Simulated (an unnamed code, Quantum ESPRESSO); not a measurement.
# STM maps of 1T-HgBrI, 1 layer, part 2 of 4

What would a tunnelling microscope show on 1T-HgBrI, 1 layer at either bias?

Quantum ESPRESSO 7.5; plane-wave DFT, PBE, GBRV ultrasoft pseudopotentials; geometry and cross-check by the unnamed code with PAW datasets.

So far. Step 2 (Geometry from the unnamed code): The relaxation lowers the energy by 700 meV an atom.

## 3. SCF with pw.x

The faces differ, yet the run goes without a dipole correction: the window maps sit close to the surface, but its vacuum levels are no clean work functions.

Level of this step: plane-wave DFT, PBE, GBRV ultrasoft pseudopotentials (Quantum ESPRESSO 7.5).

Input file scf.in:

```
&control
  prefix = 'scf'
  outdir = './out'
  pseudo_dir = './pseudo'
  calculation = 'scf'
  tprnfor = .true.
/
&system
  ibrav = 0
  nat = 3
  ntyp = 3
  ecutwfc = 40
  ecutrho = 200
  occupations = 'smearing'
  smearing = 'gaussian'
  degauss = 0.01
/
&electrons
  conv_thr = 1e-07
  mixing_beta = 0.4
  electron_maxstep = 120
  mixing_mode = 'local-TF'
/
ATOMIC_SPECIES
  I   126.9045  i_pbe_v1.uspp.F.UPF
  Hg  200.5920  hg_pbe_v1.uspp.F.UPF
  Br  79.9040  br_pbe_v1.4.uspp.F.UPF
CELL_PARAMETERS angstrom
  3.57591399997204 0.00000000000000 0.00000000000000
  -1.78795699998602 3.09683236572421 0.00000000000000
  0.00000000000000 0.00000000000000 19.04679076850000
ATOMIC_POSITIONS crystal
  I   0.666666666667 0.333333333333 0.393968446470
  Hg  -0.000000000000 -0.000000000000 0.507239884974
  Br  0.333333333333 0.666666666667 0.607202777556
K_POINTS automatic
  12 12 1 0 0 0
```

Launch:

```console
$ OMP_NUM_THREADS=1 mpirun -n 4 pw.x -nk 4 -in scf.in > scf.out
```

Output:

```text
Program PWSCF v.7.5 starts
[citation notice left out]

     Parallel version (MPI & OpenMP), running on       4 processor cores
     Number of MPI processes:                 4
     Threads/MPI process:                     1

     MPI processes distributed on     1 nodes
[...]
Current dimensions of program PWSCF are:
     Max number of different atomic species (ntypx) = 10
     Max number of k-points (npk) =  40000
     Max angular momentum in pseudopotentials (lmaxx) =  4
     Message from routine setup:
     using ibrav=0 with symmetry is DISCOURAGED, use correct ibrav instead

     K-points division:     npool     =       4
     Subspace diagonalization in iterative solution of the eigenvalue problem:
     a serial algorithm will be used

     G-vector sticks info
     --------------------
     sticks:   dense  smooth     PW     G-vecs:    dense   smooth      PW
     Sum         637     499    151                68035    48667    8113

     Using Slab Decomposition

     bravais-lattice index     =            0
     lattice parameter (alat)  =       6.7575  a.u.
     unit-cell volume          =    1423.3876 (a.u.)^3
     number of atoms/cell      =            3
     number of atomic types    =            3
     number of electrons       =        26.00
     number of Kohn-Sham states=           17
     kinetic-energy cutoff     =      40.0000  Ry
     charge density cutoff     =     200.0000  Ry
     scf convergence threshold =      1.0E-07
     mixing beta               =       0.4000
     number of iterations used =            8  local-TF  mixing
     Exchange-correlation=  SLA  PW   PBX  PBC
                           (   1   4   3   4   0   0   0)

     celldm(1)=   6.757498  celldm(2)=   0.000000  celldm(3)=   0.000000
     celldm(4)=   0.000000  celldm(5)=   0.000000  celldm(6)=   0.000000

     crystal axes: (cart. coord. in units of alat)
               a(1) = (   1.000000   0.000000   0.000000 )
               a(2) = (  -0.500000   0.866025   0.000000 )
               a(3) = (   0.000000   0.000000   5.326412 )

     reciprocal axes: (cart. coord. in units 2 pi/alat)
               b(1) = (  1.000000  0.577350 -0.000000 )
               b(2) = (  0.000000  1.154701  0.000000 )
               b(3) = (  0.000000 -0.000000  0.187744 )

     PseudoPot. # 1 for I  read from file:
     ./pseudo/i_pbe_v1.uspp.F.UPF
     Pseudo is Ultrasoft + core correction, Zval =  7.0
     Generated by new atomic code, or converted to UPF format
     Using radial grid of  893 points,  6 beta functions with:
                l(1) =   0
                l(2) =   0
                l(3) =   1
                l(4) =   1
                l(5) =   2
                l(6) =   2
     Q(r) pseudized with  8 coefficients,  rinner =    1.500   1.500   1.500
                                                       1.500   1.500

     PseudoPot. # 2 for Hg read from file:
     ./pseudo/hg_pbe_v1.uspp.F.UPF
     Pseudo is Ultrasoft + core correction, Zval = 12.0
     Generated by new atomic code, or converted to UPF format
     Using radial grid of  985 points,  6 beta functions with:
                l(1) =   0
                l(2) =   0
                l(3) =   1
                l(4) =   1
                l(5) =   2
                l(6) =   2
     Q(r) pseudized with  8 coefficients,  rinner =    2.000   2.000   2.000
                                                       2.000   2.000

     PseudoPot. # 3 for Br read from file:
     ./pseudo/br_pbe_v1.4.uspp.F.UPF
     Pseudo is Ultrasoft + core correction, Zval =  7.0
     Generated by new atomic code, or converted to UPF format
     Using radial grid of  879 points,  6 beta functions with:
                l(1) =   0
                l(2) =   0
                l(3) =   1
                l(4) =   1
                l(5) =   2
                l(6) =   2
     Q(r) pseudized with  8 coefficients,  rinner =    1.100   1.100   1.100
                                                       1.100   1.100

     atomic species   valence    mass     pseudopotential
     I                 7.00   126.90450     I ( 1.00)
     Hg               12.00   200.59200     Hg( 1.00)
     Br                7.00    79.90400     Br( 1.00)

      6 Sym. Ops. (no inversion) found

   Cartesian axes

     site n.     atom                  positions (alat units)
         1        I      tau(   1) = (   0.5000000   0.2886751   2.0984382  )
         2        Hg     tau(   2) = (   0.0000000   0.0000000   2.7017685  )
         3        Br     tau(   3) = (  -0.0000000   0.5773503   3.2342121  )

     number of k points=    19  Gaussian smearing, width (Ry)=  0.0100
                       cart. coord. in units 2pi/alat
        k(    1) = (   0.0000000   0.0000000   0.0000000), wk =   0.0138889
        k(    2) = (   0.0000000   0.0962250   0.0000000), wk =   0.0833333
        k(    3) = (   0.0000000   0.1924501   0.0000000), wk =   0.0833333
        k(    4) = (   0.0000000   0.2886751   0.0000000), wk =   0.0833333
        k(    5) = (   0.0000000   0.3849002   0.0000000), wk =   0.0833333
        k(    6) = (   0.0000000   0.4811252   0.0000000), wk =   0.0833333
        k(    7) = (   0.0000000  -0.5773503   0.0000000), wk =   0.0416667
        k(    8) = (   0.0833333   0.1443376   0.0000000), wk =   0.0833333
        k(    9) = (   0.0833333   0.2405626   0.0000000), wk =   0.1666667
        k(   10) = (   0.0833333   0.3367877   0.0000000), wk =   0.1666667
[...]
k(   19) = (   0.3333333   0.5773503   0.0000000), wk =   0.0277778

     Dense  grid:    68035 G-vectors     FFT dimensions: (  32,  32, 180)

     Smooth grid:    48667 G-vectors     FFT dimensions: (  27,  27, 150)

     Check: negative core charge=   -0.000002

     Initial potential from superposition of free atoms

     starting charge      25.9998, renormalised to      26.0000

     negative rho (up, down):  1.206E-04 0.000E+00
     Starting wfcs are   17 randomized atomic wfcs

     Self-consistent Calculation

     iteration #  1     ecut=    40.00 Ry     beta= 0.40
     Davidson diagonalization with overlap
     ethr =  1.00E-02,  avg # of iterations =  5.9

     Threshold (ethr) on eigenvalues was too large:
     Diagonalizing with lowered threshold

     Davidson diagonalization with overlap
     ethr =  6.36E-04,  avg # of iterations =  1.7

     negative rho (up, down):  1.122E-04 0.000E+00

     total energy              =    -220.28054559 Ry
     estimated scf accuracy    <       0.16574474 Ry

     iteration #  2     ecut=    40.00 Ry     beta= 0.40
[...]
negative rho (up, down):  9.572E-04 0.000E+00

[...]
total energy              =    -220.24516346 Ry
     estimated scf accuracy    <       0.08917899 Ry

     iteration #  3     ecut=    40.00 Ry     beta= 0.40
[...]
negative rho (up, down):  1.128E-03 0.000E+00

[...]
total energy              =    -220.26187273 Ry
     estimated scf accuracy    <       0.00575812 Ry

     iteration #  4     ecut=    40.00 Ry     beta= 0.40
[...]
negative rho (up, down):  2.145E-03 0.000E+00

[...]
total energy              =    -220.26118664 Ry
     estimated scf accuracy    <       0.00364578 Ry

     iteration #  5     ecut=    40.00 Ry     beta= 0.40
[...]
negative rho (up, down):  2.312E-03 0.000E+00

[...]
total energy              =    -220.26130756 Ry
     estimated scf accuracy    <       0.00071959 Ry

     iteration #  6     ecut=    40.00 Ry     beta= 0.40
[...]
negative rho (up, down):  1.684E-03 0.000E+00

[...]
total energy              =    -220.26135471 Ry
     estimated scf accuracy    <       0.00034808 Ry

     iteration #  7     ecut=    40.00 Ry     beta= 0.40
[...]
negative rho (up, down):  1.396E-03 0.000E+00

[...]
total energy              =    -220.26136646 Ry
     estimated scf accuracy    <       0.00004406 Ry

     iteration #  8     ecut=    40.00 Ry     beta= 0.40
[...]
negative rho (up, down):  5.394E-04 0.000E+00

[...]
total energy              =    -220.26135912 Ry
     estimated scf accuracy    <       0.00001156 Ry

     iteration #  9     ecut=    40.00 Ry     beta= 0.40
[...]
negative rho (up, down):  3.689E-04 0.000E+00

[...]
total energy              =    -220.26136116 Ry
     estimated scf accuracy    <       0.00000188 Ry

     iteration # 10     ecut=    40.00 Ry     beta= 0.40
[...]
negative rho (up, down):  1.544E-04 0.000E+00

[...]
total energy              =    -220.26136098 Ry
     estimated scf accuracy    <       0.00000224 Ry

     iteration # 11     ecut=    40.00 Ry     beta= 0.40
[...]
negative rho (up, down):  9.505E-05 0.000E+00

[...]
total energy              =    -220.26136129 Ry
     estimated scf accuracy    <       0.00000016 Ry

     iteration # 12     ecut=    40.00 Ry     beta= 0.40
[...]
negative rho (up, down):  6.024E-05 0.000E+00

[...]
total energy              =    -220.26136131 Ry
     estimated scf accuracy    <       0.00000015 Ry

     iteration # 13     ecut=    40.00 Ry     beta= 0.40
[...]
negative rho (up, down):  6.452E-05 0.000E+00

[...]
End of self-consistent calculation

          k = 0.0000 0.0000 0.0000 (  6061 PWs)   bands (ev):

   -15.7131 -13.9179  -7.7902  -7.3264  -7.3264  -6.9413  -6.9413  -6.2278
    -3.7506  -1.2507  -1.2507   0.3094   0.3094   0.5663   4.0094   4.3574
     5.2979

          k = 0.0000 0.0962 0.0000 (  6061 PWs)   bands (ev):

   -15.6723 -13.8514  -7.7188  -7.3503  -7.2941  -6.9719  -6.9492  -6.2109
    -3.6492  -1.6221  -1.3059  -0.2913   0.1993   0.8246   4.1440   4.4760
     5.4952

          k = 0.0000 0.1925 0.0000 (  6058 PWs)   bands (ev):

   -15.5584 -13.6593  -7.5767  -7.3591  -7.2178  -7.0549  -6.9554  -6.1537
    -3.4039  -2.3500  -1.4587  -1.4221  -0.0718   1.0817   4.4314   4.7836
     5.5159

          k = 0.0000 0.2887 0.0000 (  6082 PWs)   bands (ev):

   -15.3962 -13.3673  -7.5820  -7.2034  -7.1735  -7.1709  -6.8952  -6.0096
    -3.3733  -3.0194  -2.3269  -1.6742  -0.3850   1.0955   4.3441   5.1198
     5.4822

          k = 0.0000 0.3849 0.0000 (  6094 PWs)   bands (ev):

   -15.2255 -13.0293  -7.6277  -7.3613  -7.1924  -7.0549  -6.7599  -5.7096
    -4.0791  -3.5527  -2.2193  -1.9002  -0.6469   0.7739   3.5871   5.4492
     5.6762

          k = 0.0000 0.4811 0.0000 (  6098 PWs)   bands (ev):

   -15.0943 -12.7402  -7.6789  -7.5214  -7.2212  -7.0048  -6.6369  -5.3720
    -4.8096  -3.6819  -2.0737  -2.0003  -0.8127   0.2938   3.0854   5.0521
     5.8172

[...]
the Fermi energy is     0.1844 ev

!    total energy              =    -220.26136131 Ry
     estimated scf accuracy    <       0.00000003 Ry
     smearing contrib. (-TS)   =      -0.00077433 Ry
     internal energy E=F+TS    =    -220.26058698 Ry

     The total energy is F=E-TS. E is the sum of the following terms:
     one-electron contribution =    -663.90560042 Ry
     hartree contribution      =     343.30369810 Ry
     xc contribution           =    -113.72918588 Ry
     ewald contribution        =     214.07050122 Ry

     convergence has been achieved in  13 iterations

     negative rho (up, down):  6.452E-05 0.000E+00

     Forces acting on atoms (cartesian axes, Ry/au):

     atom    1 type  1   force =     0.00000000    0.00000000   -0.00195031
     atom    2 type  2   force =     0.00000000    0.00000000   -0.00033493
     atom    3 type  3   force =     0.00000000    0.00000000    0.00228525

     Total force =     0.003023     Total SCF correction =     0.000428
     SCF correction compared to forces is large: reduce conv_thr to get better values

[...]
=------------------------------------------------------------------------------=
   JOB DONE.
=------------------------------------------------------------------------------=
```

This step gave:

```
free energy             : -2996.8085 eV
energy at zero smearing : -2996.8032 eV
Fermi energy            : 0.1844 eV
```

By routine:

```csv
routine,calls
PWSCF,1
electrons,1
c_bands,14
cegterg,70
h_psi,337
fftw,7162
vloc_psi,337
mix_rho,14
sum_band,14
newd,14
ffts,1504
init_run,1
v_of_rho,14
calbec,427
```

## 4. Potential by pp.x

The electrostatic potential (plot_num = 11) is written and averaged over planes.

Input file pot.in:

```
&inputpp
  prefix = 'scf'
  outdir = './out'
  filplot = 'pot.dat'
  plot_num = 11
/
```

Launch:

```console
$ OMP_NUM_THREADS=1 mpirun -n 4 pp.x -in pot.in > pot.out
```

Output:

```text
[banner, memory and clock lines left out]
Program POST-PROC v.7.5 starts

          URL

     ./out/scf.save/

     IMPORTANT: XC functional enforced from input :
     Exchange-correlation= PBE
                           (   1   4   3   4   0   0   0)
     Any further DFT definition will be discarded
     Please, verify this is what you really want

     Check: negative core charge=   -0.000002

     negative rho (up, down):  6.452E-05 0.000E+00

     Calling punch_plot, plot_num =  11
     Writing data to file  pot.dat
     Message from routine chdens:
     namelist plot not found or invalid, exiting
```

Read from the output:

| Item | Value |
| --- | --- |
| slope of the potential above | -0.04763 eV/Å |
| upper vacuum line continued to the top atoms, over the Fermi level | 5.008 eV |
| slope of the potential below | -0.04774 eV/Å |
| lower vacuum line continued to the bottom atoms, over the Fermi level | 4.293 eV |

Electrostatic potential energy of an electron; zero at the Fermi level. Table of potential energy, planar mean by z:

z (Å), potential energy, planar mean (eV) and a bar from the least value:
```
      0.0        4.7 ##########################
      0.5        4.6 ##########################
      1.0        4.6 ##########################
      1.5        4.6 ##########################
      2.0        4.6 ##########################
      2.5        4.5 ##########################
      3.0        4.5 ##########################
      3.5        4.5 ##########################
      4.0        4.5 ##########################
      4.5        4.4 ##########################
      5.0        4.4 ##########################
      5.5        4.2 ##########################
      6.0        3.6 #########################
      6.5        0.8 ######################
      7.0       -9.8 #########
      7.5      -17.5 
      8.0      -10.5 ########
      8.5       -1.4 ###################
      9.0       -4.5 ################
      9.5       -9.4 ##########
     10.0       -8.1 ###########
     10.5       -2.6 ##################
     11.0       -2.8 ##################
     11.5        7.6 ##############################
     12.0        0.0 #####################
     12.5        2.4 ########################
     13.0        4.4 ##########################
     13.5        4.8 ###########################
     14.0        4.9 ###########################
     14.5        4.9 ###########################
     15.0        4.8 ###########################
     15.5        4.8 ###########################
     16.0        4.8 ###########################
     16.5        4.8 ###########################
     17.0        4.7 ###########################
     17.5        4.7 ###########################
     18.0        4.7 ###########################
     18.5        4.7 ##########################
```

The vacuum slopes by 48 meV/Å, alike on both sides: the field of the images of an uncorrected polar slab, so these levels are no clean work functions.

## 5. Denser mesh at fixed density

An energy window needs more k-points and empty bands than the ground state, and tightly converged tails in the vacuum.

nscf.in is the input of step 3 with these lines changed:

```diff
@@ -1,7 +1,6 @@
 &control
-  prefix = 'scf'
+  prefix = 'nscf'
   outdir = './out'
   pseudo_dir = './pseudo'
-  calculation = 'scf'
-  tprnfor = .true.
+  calculation = 'nscf'
 /
@@ -16,5 +15,6 @@
   degauss = 0.01
+  nbnd = 20
 /
 &electrons
-  conv_thr = 1e-07
+  conv_thr = 1e-09
   mixing_beta = 0.4
@@ -22,2 +22,3 @@
   mixing_mode = 'local-TF'
+  diago_full_acc = .true.
 /
@@ -36,2 +37,2 @@
 K_POINTS automatic
-  12 12 1 0 0 0
+  24 24 1 0 0 0
```

Launch:

```console
$ cp -r out/scf.save out/nscf.save
$ cp out/scf.xml out/nscf.xml
$ OMP_NUM_THREADS=1 mpirun -n 4 pw.x -nk 1 -in nscf.in > nscf.out
```

Output:

```text
[banner, memory and clock lines left out]
Program PWSCF v.7.5 starts
[citation notice left out]

[...]
Message from routine setup:
[...]
bravais-lattice index     =            0
     lattice parameter (alat)  =       6.7575  a.u.
     unit-cell volume          =    1423.3876 (a.u.)^3
     number of atoms/cell      =            3
     number of atomic types    =            3
     number of electrons       =        26.00
     number of Kohn-Sham states=           20
     kinetic-energy cutoff     =      40.0000  Ry
     charge density cutoff     =     200.0000  Ry
     Exchange-correlation=  SLA  PW   PBX  PBC
                           (   1   4   3   4   0   0   0)

[...]
PseudoPot. # 1 for I  read from file:
     ./pseudo/i_pbe_v1.uspp.F.UPF
     Pseudo is Ultrasoft + core correction, Zval =  7.0
     Generated by new atomic code, or converted to UPF format
     Using radial grid of  893 points,  6 beta functions with:
                l(1) =   0
                l(2) =   0
                l(3) =   1
                l(4) =   1
                l(5) =   2
                l(6) =   2
     Q(r) pseudized with  8 coefficients,  rinner =    1.500   1.500   1.500
                                                       1.500   1.500

     PseudoPot. # 2 for Hg read from file:
     ./pseudo/hg_pbe_v1.uspp.F.UPF
     Pseudo is Ultrasoft + core correction, Zval = 12.0
     Generated by new atomic code, or converted to UPF format
     Using radial grid of  985 points,  6 beta functions with:
                l(1) =   0
                l(2) =   0
                l(3) =   1
                l(4) =   1
                l(5) =   2
                l(6) =   2
     Q(r) pseudized with  8 coefficients,  rinner =    2.000   2.000   2.000
                                                       2.000   2.000

     PseudoPot. # 3 for Br read from file:
     ./pseudo/br_pbe_v1.4.uspp.F.UPF
     Pseudo is Ultrasoft + core correction, Zval =  7.0
     Generated by new atomic code, or converted to UPF format
     Using radial grid of  879 points,  6 beta functions with:
                l(1) =   0
                l(2) =   0
                l(3) =   1
                l(4) =   1
                l(5) =   2
                l(6) =   2
     Q(r) pseudized with  8 coefficients,  rinner =    1.100   1.100   1.100
                                                       1.100   1.100

     atomic species   valence    mass     pseudopotential
     I                 7.00   126.90450     I ( 1.00)
     Hg               12.00   200.59200     Hg( 1.00)
     Br                7.00    79.90400     Br( 1.00)

      6 Sym. Ops. (no inversion) found

[...]
number of k points=    61  Gaussian smearing, width (Ry)=  0.0100
[...]
Dense  grid:    68035 G-vectors     FFT dimensions: (  32,  32, 180)

     Smooth grid:    48667 G-vectors     FFT dimensions: (  27,  27, 150)

     Check: negative core charge=   -0.000002

     The potential is recalculated from file :
     ./out/nscf.save/charge-density

     negative rho (up, down):  6.452E-05 0.000E+00
     Starting wfcs are   17 randomized atomic wfcs +    3 random wfcs

     Band Structure Calculation
     Davidson diagonalization with overlap
     c_bands:  1 eigenvalues not converged

     ethr =  3.85E-12,  avg # of iterations = 70.6

     End of band structure calculation

          k = 0.0000 0.0000 0.0000 (  6061 PWs)   bands (ev):

   -15.7145 -13.9194  -7.7930  -7.3298  -7.3298  -6.9448  -6.9448  -6.2300
    -3.7518  -1.2521  -1.2521   0.3079   0.3079   0.5648   4.0088   4.3576
     5.2966   5.4691   6.4743   7.4132

          k = 0.0000 0.0481 0.0000 (  6077 PWs)   bands (ev):

   -15.7042 -13.9027  -7.7745  -7.3364  -7.3215  -6.9526  -6.9469  -6.2258
    -3.7257  -1.3559  -1.2661   0.1211   0.2792   0.6640   4.0459   4.3886
     5.3783   5.4917   6.5113   7.4789

[...]
the Fermi energy is     0.1707 ev
     (compare with:     0.1844 eV, computed in scf)

[...]
```

This step gave:

```
Fermi energy : 0.1707 eV
```

By routine:

```csv
routine,calls
PWSCF,1
electrons,1
c_bands,1
cegterg,247
h_psi,4614
vloc_psi,4614
fftw,107338
h_psi:calbec,4614
calbec,4614
add_vuspsi,4614
s_psi,4614
cdiaghg,4367
init_run,1
g_psi,4306
```

[end of part 2 of 4]

[Logs are printed without paths, hosts, clocks, repeated set-up lines and the standing remarks that a program may print on its own settings, such as how far it seeks lower states.]

[Hosts, paths, dates, database ids (printed as entryN), source tags and the programs' standing remarks are cut or masked in the printed files.]

[Maps of the electrostatic potential energy from the unnamed code leave out the sawtooth potential of an applied field or a dipole correction, so their vacuum need not be flat; planar profiles and work functions include it.]
